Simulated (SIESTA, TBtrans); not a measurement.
## 7 atomic layers of Si(001) between CoSi2(001) leads (relaxed at zero bias, lead layers held): electron transport

A study of how the conductance of 7 atomic layers of Si(001) between CoSi2(001) leads (relaxed at zero bias, lead layers held) changes with the level of theory. The current runs along the third cell vector; the first and last atoms are layers of the leads.

Program: SIESTA 5.4.2 and TBtrans 5.4.2. Level of theory: PBE, numerical atomic orbitals (DZP), PseudoDojo norm-conserving files converted to PSML; other levels are named step by step, in the first sound run; inputs show where later runs differ. Results are calculated unless marked as measured.

### 1. Starting point

The cell holds 45 atoms: 12 Co and 33 Si. Its edges and angles: a = 3.818 Å, b = 3.818 Å, c = 43.600 Å, α = 90.0°, β = 90.0°, γ = 90.0°. Regions: left electrode layer, 12 atoms (4 Co and 8 Si); scattering region, 21 atoms (4 Co and 17 Si); right electrode layer, 12 atoms (4 Co and 8 Si). The structure's axis is c.

### 2. Relaxing the channel

Contact distances set the coupling to the leads, so they are relaxed before any transport step; the lead layers are held so that they stay copies of the electrode cell.

RELAX.fdf reads:

```
SystemLabel RELAX
NumberOfAtoms 45
NumberOfSpecies 2
%block ChemicalSpeciesLabel
  1 27 Co
  2 14 Si
%endblock ChemicalSpeciesLabel
LatticeConstant 1.0 Ang
%block LatticeVectors
  3.818377 0.000000 0.000000
  0.000000 3.818377 0.000000
  0.000000 0.000000 43.599500
%endblock LatticeVectors
AtomicCoordinatesFormat Ang
%block AtomicCoordinatesAndAtomicSpecies
  0.000000 0.000000 0.675000 1
  1.909188 0.000000 2.025000 2
  0.000000 1.909188 2.025000 2
  1.909188 1.909188 3.375000 1
  1.909188 0.000000 4.725000 2
  0.000000 1.909188 4.725000 2
  0.000000 0.000000 6.075000 1
  1.909188 0.000000 7.425000 2
  0.000000 1.909188 7.425000 2
  1.909188 1.909188 8.775000 1
  1.909188 0.000000 10.125000 2
  0.000000 1.909188 10.125000 2
  0.000000 0.000000 11.475000 1
  1.909188 0.000000 12.825000 2
  0.000000 1.909188 12.825000 2
  1.909188 1.909188 14.175000 1
  1.909188 0.000000 15.525000 2
  0.000000 1.909188 15.525000 2
  0.000000 0.000000 16.975000 2
  1.909188 0.000000 18.358250 2
  1.909188 1.909188 19.741500 2
  0.000000 1.909188 21.124750 2
  0.000000 0.000000 22.508000 2
  1.909188 0.000000 23.891250 2
  1.909188 1.909188 25.274500 2
  1.909188 0.000000 26.724500 2
  0.000000 1.909188 26.724500 2
  0.000000 0.000000 28.074500 1
  1.909188 0.000000 29.424500 2
  0.000000 1.909188 29.424500 2
  1.909188 1.909188 30.774500 1
  1.909188 0.000000 32.124500 2
  0.000000 1.909188 32.124500 2
  0.000000 0.000000 33.474500 1
  1.909188 0.000000 34.824500 2
  0.000000 1.909188 34.824500 2
  1.909188 1.909188 36.174500 1
  1.909188 0.000000 37.524500 2
  0.000000 1.909188 37.524500 2
  0.000000 0.000000 38.874500 1
  1.909188 0.000000 40.224500 2
  0.000000 1.909188 40.224500 2
  1.909188 1.909188 41.574500 1
  1.909188 0.000000 42.924500 2
  0.000000 1.909188 42.924500 2
%endblock AtomicCoordinatesAndAtomicSpecies
XC.Functional GGA
XC.Authors PBE
PAO.BasisSize DZP
PAO.EnergyShift 0.01 Ry
PAO.SplitNorm 0.15
Mesh.Cutoff 200 Ry
ElectronicTemperature 1200 K
Spin non-polarized
MaxSCFIterations 100
SCF.MustConverge false
SCF.DM.Tolerance 0.001
SCF.H.Tolerance 0.01 eV
SCF.Mixer.Method Pulay
SCF.Mixer.Weight 0.1
SCF.Mixer.History 8
WriteMullikenPop 1
%block kgrid.MonkhorstPack
  4 0 0 0.0
  0 4 0 0.0
  0 0 1 0.0
%endblock kgrid.MonkhorstPack
Diag.ParallelOverK true
MD.TypeOfRun Broyden
MD.Steps 14
MD.MaxForceTol 0.1 eV/Ang
MD.MaxDispl 0.15 Ang
Geometry.Must.Converge false
WriteForces true
WriteMDXmol true
%block Geometry.Constraints
  atom [1 -- 12]
  atom [34 -- 45]
%endblock Geometry.Constraints
```

On the command line:

```sh
> OMP_NUM_THREADS=1 mpirun -n 4 siesta RELAX.fdf > relax.out
```

The log of the run:

```text
[set-up: chosen lines alone; mixer, timer, moment and ruler lines and repeats of a warning are left out throughout]
                           *  WELCOME TO SIESTA  *
reinit: Reading from file RELAX.fdf
reinit: System Label: RELAX
Semicore shell(s) with  8 electrons included in the valence for Co
%block PAO.Basis                 # Define Basis set
# WARNING: This information might be incomplete!
Co                    5                    # Species label, number of l-shells
 n=3   0   1                         # n, l, Nzeta
   2.290
   1.000
 n=4   0   2                         # n, l, Nzeta
   6.393      4.640
   1.000      1.000
 n=3   1   1                         # n, l, Nzeta
   2.537
   1.000
 n=4   1   1                         # n, l, Nzeta
   6.393
   1.000
 n=3   2   2                         # n, l, Nzeta
   3.921      2.439
   1.000      1.000
Si                    2                    # Species label, number of l-shells
 n=3   0   2                         # n, l, Nzeta
   5.392      3.847
   1.000      1.000
 n=3   1   2 P   1                   # n, l, Nzeta, Polarization, NzetaPol
   6.844      4.952
   1.000      1.000
%endblock PAO.Basis
siesta: System type = bulk
initatomlists: Number of atoms, orbitals, and projectors:     45   657   810
redata: Spin configuration                          = none
redata: Mesh Cutoff                                 =   200.0000 Ry
redata: Max. number of SCF Iter                     =      100
Total number of electrons:   336.000000
siesta: k-grid: Number of k-points = 11
  [ 1 -- 12 ]
  [ 34 -- 45 ]
                        Begin Broyden opt. move =      0
Attempting to read DM from file... Failed...
InitMesh: MESH = 36 x 36 x 384 = 497664
InitMesh: Mesh cutoff (required, used) =   200.000   214.388 Ry
[...]
iscf     Eharris(eV)        E_KS(eV)     FreeEng(eV)     dDmax    Ef(eV) dHmax(eV)
   scf:    1   -52735.862426   -53477.383422   -53478.302450  1.740932 -3.513397 68.772113
   scf:    2     9269.242437   -33377.576512   -33378.311497  0.589674 -4.537538**********
   scf:    3   -53661.756351   -53603.243976   -53603.777300  0.829318 -4.513876 49.335101
   scf:    4   -53670.088419   -53742.691847   -53743.124391  0.180198 -4.514687 31.801820
   scf:    5   -53736.244253   -53758.042090   -53758.505682  0.095979 -4.544927 14.185090
   scf:    6   -53767.607085   -53766.478162   -53766.933893  0.056163 -4.581536  5.512018
   scf:    7   -53765.984483   -53766.815041   -53767.284203  0.023082 -4.580125  6.914518
   scf:    8   -53767.304571   -53767.402381   -53767.873014  0.006886 -4.579868  2.571113
   scf:    9   -53767.782333   -53767.667599   -53768.143395  0.016785 -4.578689  0.904400
   scf:   10   -53767.899311   -53767.788406   -53768.266181  0.015438 -4.574968  1.135348
   scf:   11   -53767.813615   -53767.807560   -53768.284871  0.002459 -4.574291  0.818616
   scf:   12   -53768.150941   -53767.988560   -53768.468894  0.027266 -4.567327  0.485270
[... 152 or more further cycles, with the geometry moves between them ...]
   scf:    3   -55572.553125   -53713.884606   -53714.307850 10.172420 -4.608296 56.519383
   scf:    4   -53685.817563   -53739.299919   -53739.753690  0.073617 -4.580431 46.773495
   scf:    5   -53767.400563   -53767.113198   -53767.584712  0.049949 -4.563646  9.025472
   scf:    6   -53768.694927   -53768.062281   -53768.541962  0.006954 -4.557515  5.617736
   scf:    7   -53768.597184   -53768.356068   -53768.838022  0.003763 -4.555310  4.061692
   scf:    8   -53768.725009   -53768.575797   -53769.060211  0.005060 -4.552795  2.122651
   scf:    9   -53768.689141   -53768.645325   -53769.131345  0.002854 -4.550951  0.971142
   scf:   10   -53768.666721   -53768.663675   -53769.151001  0.002201 -4.549530  0.153534
   scf:   11   -53768.662828   -53768.663695   -53769.151298  0.000479 -4.549416  0.081389
   scf:   12   -53768.663955   -53768.663915   -53769.151436  0.000162 -4.549556  0.016170
   scf:   13   -53768.663873   -53768.663899   -53769.151439  0.000047 -4.549603  0.011570
   scf:   14   -53768.663902   -53768.663901   -53769.151442  0.000057 -4.549740  0.008575
SCF Convergence by DM+H criterion
max |DM_out - DM_in|         :     0.0000570358
max |H_out - H_in|      (eV) :     0.0085746764
SCF cycle converged after 14 iterations
[...]
siesta: E_KS(eV) =           -53768.6639
[...]
Max    0.075348    constrained
[...]
outcoor: Relaxed atomic coordinates (Ang):
[...]
siesta: Final energy (eV):
siesta:  Band Struct. =   -9027.218571
siesta:       Kinetic =   23605.139478
siesta:       Hartree =   80216.685699
siesta:         Edftu =       0.000000
siesta:       Eso     =       0.000000
siesta:    Ext. field =       0.000000
siesta:         Exch. =   -9978.680209
siesta:         Corr. =    -607.403771
siesta:     Bulk bias =       0.000000
siesta:   Exch.-corr. =  -10586.083980
siesta:  Ion-electron = -184688.067955
siesta:       Ion-ion =   37683.662857
siesta:       Ekinion =       0.000000
siesta: D3 dispersion =       0.000000
siesta:         Total =  -53768.663901
siesta:         Fermi =      -4.549740
[...]
WARNING: BASIS_ENTHALPY and BASIS_HARRIS_ENTHALPY files are deprecated. They will be removed in future releases.
[...]
Job completed
Job completed
```

Wall time 16 min (4 MPI ranks of Arm Neoverse V1, shared host); peak memory 1.6 GiB.

The steps of the relaxation:

```tsv
step	energy less that of the first step (eV)
1	0.0000
2	-0.2211
3	-0.4282
4	-0.4501
5	-0.4962
6	-0.5078
7	-0.5174
8	-0.5267
9	-0.5332
```

The atoms that moved most (Å):

```tsv
atom	dx	dy	dz	length
Si26	0.000	0.000	0.237	0.237
Si17	0.000	0.000	-0.236	0.236
Si29	0.000	0.000	0.098	0.098
Si14	0.000	0.000	-0.093	0.093
Si20	0.000	0.000	0.060	0.060
Si24	0.000	0.000	-0.060	0.060
Si30	0.000	0.000	0.059	0.059
Si15	0.000	0.000	-0.055	0.055
```

This step gave:

```
free energy                            : -53769.1514 eV
Fermi energy                           : -4.550 eV
orbitals                               : 657
largest force component on a free atom : 0.07535 eV/Å
geometry steps                         : 10
```

The path lists 9 of the run's 10 geometries; the energy of the last one is missing from the table. From the first geometry to the last the energy changes by -0.537 eV.

### 3. One principal layer of the lead

This step: PBE, numerical atomic orbitals (DZP), PseudoDojo norm-conserving files converted to PSML; periodic bulk run (SIESTA 5.4.2).

System of this step: principal layer of the lead. The cell holds 12 atoms: 4 Co and 8 Si. Cell: a = 3.818 Å, b = 3.818 Å, c = 10.800 Å, α = 90.0°, β = 90.0°, γ = 90.0°. The structure's axis is c.

The half-infinite leads enter through self-energies, which come from the Hamiltonian of one bulk principal layer. This run also gives the lead's Fermi level, to which the junction is matched.

ELEC.fdf reads:

```
SystemLabel ELEC
NumberOfAtoms 12
NumberOfSpecies 2
%block ChemicalSpeciesLabel
  1 27 Co
  2 14 Si
%endblock ChemicalSpeciesLabel
LatticeConstant 1.0 Ang
%block LatticeVectors
  3.818377 0.000000 0.000000
  0.000000 3.818377 0.000000
  0.000000 0.000000 10.800000
%endblock LatticeVectors
AtomicCoordinatesFormat Ang
%block AtomicCoordinatesAndAtomicSpecies
  0.000000 0.000000 0.675000 1
  1.909188 0.000000 2.025000 2
  0.000000 1.909188 2.025000 2
  1.909188 1.909188 3.375000 1
  1.909188 0.000000 4.725000 2
  0.000000 1.909188 4.725000 2
  0.000000 0.000000 6.075000 1
  1.909188 0.000000 7.425000 2
  0.000000 1.909188 7.425000 2
  1.909188 1.909188 8.775000 1
  1.909188 0.000000 10.125000 2
  0.000000 1.909188 10.125000 2
%endblock AtomicCoordinatesAndAtomicSpecies
XC.Functional GGA
XC.Authors PBE
PAO.BasisSize DZP
PAO.EnergyShift 0.01 Ry
PAO.SplitNorm 0.15
Mesh.Cutoff 300 Ry
ElectronicTemperature 300 K
Spin non-polarized
MaxSCFIterations 200
SCF.MustConverge true
SCF.DM.Tolerance 0.0001
SCF.H.Tolerance 0.001 eV
SCF.Mixer.Method Pulay
SCF.Mixer.Weight 0.05
SCF.Mixer.History 10
WriteMullikenPop 1
%block kgrid.MonkhorstPack
  8 0 0 0.0
  0 8 0 0.0
  0 0 10 0.0
%endblock kgrid.MonkhorstPack
Diag.ParallelOverK true
TS.HS.Save true
TS.DE.Save true
```

On the command line:

```sh
> OMP_NUM_THREADS=1 mpirun -n 4 siesta ELEC.fdf > periodic.lead.out
```

The log of the run:

```text
[set-up: chosen lines alone; mixer, timer, moment and ruler lines and repeats of a warning are left out throughout]
                           *  WELCOME TO SIESTA  *
reinit: Reading from file ELEC.fdf
reinit: System Label: ELEC
Semicore shell(s) with  8 electrons included in the valence for Co
%block PAO.Basis                 # Define Basis set
# WARNING: This information might be incomplete!
Co                    5                    # Species label, number of l-shells
 n=3   0   1                         # n, l, Nzeta
   2.290
   1.000
 n=4   0   2                         # n, l, Nzeta
   6.393      4.640
   1.000      1.000
 n=3   1   1                         # n, l, Nzeta
   2.537
   1.000
 n=4   1   1                         # n, l, Nzeta
   6.393
   1.000
 n=3   2   2                         # n, l, Nzeta
   3.921      2.439
   1.000      1.000
Si                    2                    # Species label, number of l-shells
 n=3   0   2                         # n, l, Nzeta
   5.392      3.847
   1.000      1.000
 n=3   1   2 P   1                   # n, l, Nzeta, Polarization, NzetaPol
   6.844      4.952
   1.000      1.000
%endblock PAO.Basis
siesta: System type = bulk
initatomlists: Number of atoms, orbitals, and projectors:     12   180   216
redata: Spin configuration                          = none
redata: Mesh Cutoff                                 =   300.0000 Ry
redata: Max. number of SCF Iter                     =      200
Total number of electrons:   100.000000
siesta: k-grid: Number of k-points = 360
Attempting to read DM from file... Failed...
InitMesh: MESH = 40 x 40 x 120 = 192000
InitMesh: Mesh cutoff (required, used) =   300.000   303.294 Ry
[...]
iscf     Eharris(eV)        E_KS(eV)     FreeEng(eV)     dDmax    Ef(eV) dHmax(eV)
   scf:    1   -17336.804356   -17513.898288   -17513.916211  1.617248 -3.523756 27.320898
   scf:    2   -17588.648639   -17556.135312   -17556.146834  0.121658 -4.101057 16.352059
   scf:    3   -17581.732503   -17578.272632   -17578.281596  0.139563 -4.805330  1.008269
   scf:    4   -17577.541704   -17578.135657   -17578.142839  0.069193 -4.886123  1.768895
   scf:    5   -17578.685868   -17578.592527   -17578.602638  0.065020 -4.789365  0.022102
   scf:    6   -17578.592077   -17578.592330   -17578.602472  0.000176 -4.788233  0.047811
   scf:    7   -17578.592452   -17578.592639   -17578.602754  0.002239 -4.790715  0.028105
   scf:    8   -17578.591873   -17578.592463   -17578.602660  0.000478 -4.787688  0.042551
   scf:    9   -17578.592709   -17578.592684   -17578.602826  0.000353 -4.789801  0.006304
   scf:   10   -17578.592683   -17578.592684   -17578.602825  0.000012 -4.789860  0.007629
mix: Pulay -- inversion failed, > SVD [rank/size] 4 / 9
   scf:   11   -17578.592670   -17578.592680   -17578.602830  0.000056 -4.789507  0.000696
SCF Convergence by DM+H criterion
max |DM_out - DM_in|         :     0.0000563071
max |H_out - H_in|      (eV) :     0.0006962394
SCF cycle converged after 11 iterations
[...]
siesta: E_KS(eV) =           -17578.5927
[...]
Max    0.000006    constrained
[...]
siesta: Final energy (eV):
siesta:  Band Struct. =   -2894.573006
siesta:       Kinetic =    7741.736032
siesta:       Hartree =    6488.271804
siesta:         Edftu =       0.000000
siesta:       Eso     =       0.000000
siesta:    Ext. field =       0.000000
siesta:         Exch. =   -3214.532968
siesta:         Corr. =    -186.558285
siesta:     Bulk bias =       0.000000
siesta:   Exch.-corr. =   -3401.091253
siesta:  Ion-electron =  -20954.099549
siesta:       Ion-ion =   -7453.409713
siesta:       Ekinion =       0.000000
siesta: D3 dispersion =       0.000000
siesta:         Total =  -17578.592680
siesta:         Fermi =      -4.789507
[...]
WARNING: BASIS_ENTHALPY and BASIS_HARRIS_ENTHALPY files are deprecated. They will be removed in future releases.
[...]
Mulliken Atomic Populations:
Atom #   charge [q] valence [e]  Species
     1     0.385540   16.614460  Co
     2    -0.192770    4.192770  Si
     3    -0.192770    4.192770  Si
     4     0.385540   16.614460  Co
     5    -0.192770    4.192770  Si
     6    -0.192770    4.192770  Si
     7     0.385540   16.614460  Co
     8    -0.192770    4.192770  Si
     9    -0.192770    4.192770  Si
    10     0.385540   16.614460  Co
    11    -0.192770    4.192770  Si
    12    -0.192770    4.192770  Si
--------------------
 Total    -0.000000
[...]
Job completed
Job completed
```

Elapsed: 48 s, on 4 MPI ranks; peak memory 0.9 GiB.

This step gave:

| Item | Value |
| --- | --- |
| free energy | -17578.6028 eV |
| Fermi energy | -4.790 eV |
| orbitals | 180 |
| largest coupling past the next principal layer | 0 eV |

SIESTA lists orbital radii in bohr. The longest on the lead's atoms, 6.84 bohr, is 3.62 Å, so two such orbitals overlap up to 7.24 Å; the nearest atoms of layers two apart are 12.30 Å apart. The projectors of the pseudopotentials let the Hamiltonian reach a little farther than the overlap.

A principal layer may touch only the next one. The stored Hamiltonian has no element past the next layer.

(Part 1 of 3 ends here.)

[Logs are printed without paths, hosts, clocks, repeated set-up lines and the standing remarks that a program may print on its own settings, such as how far it seeks lower states.]

[Hosts, paths, dates, database ids (printed as entryN), source tags and the programs' standing remarks are cut or masked in the printed files.]

[The hand estimate by Mott's formula is printed only where it lies within 25 % of the full integral.]
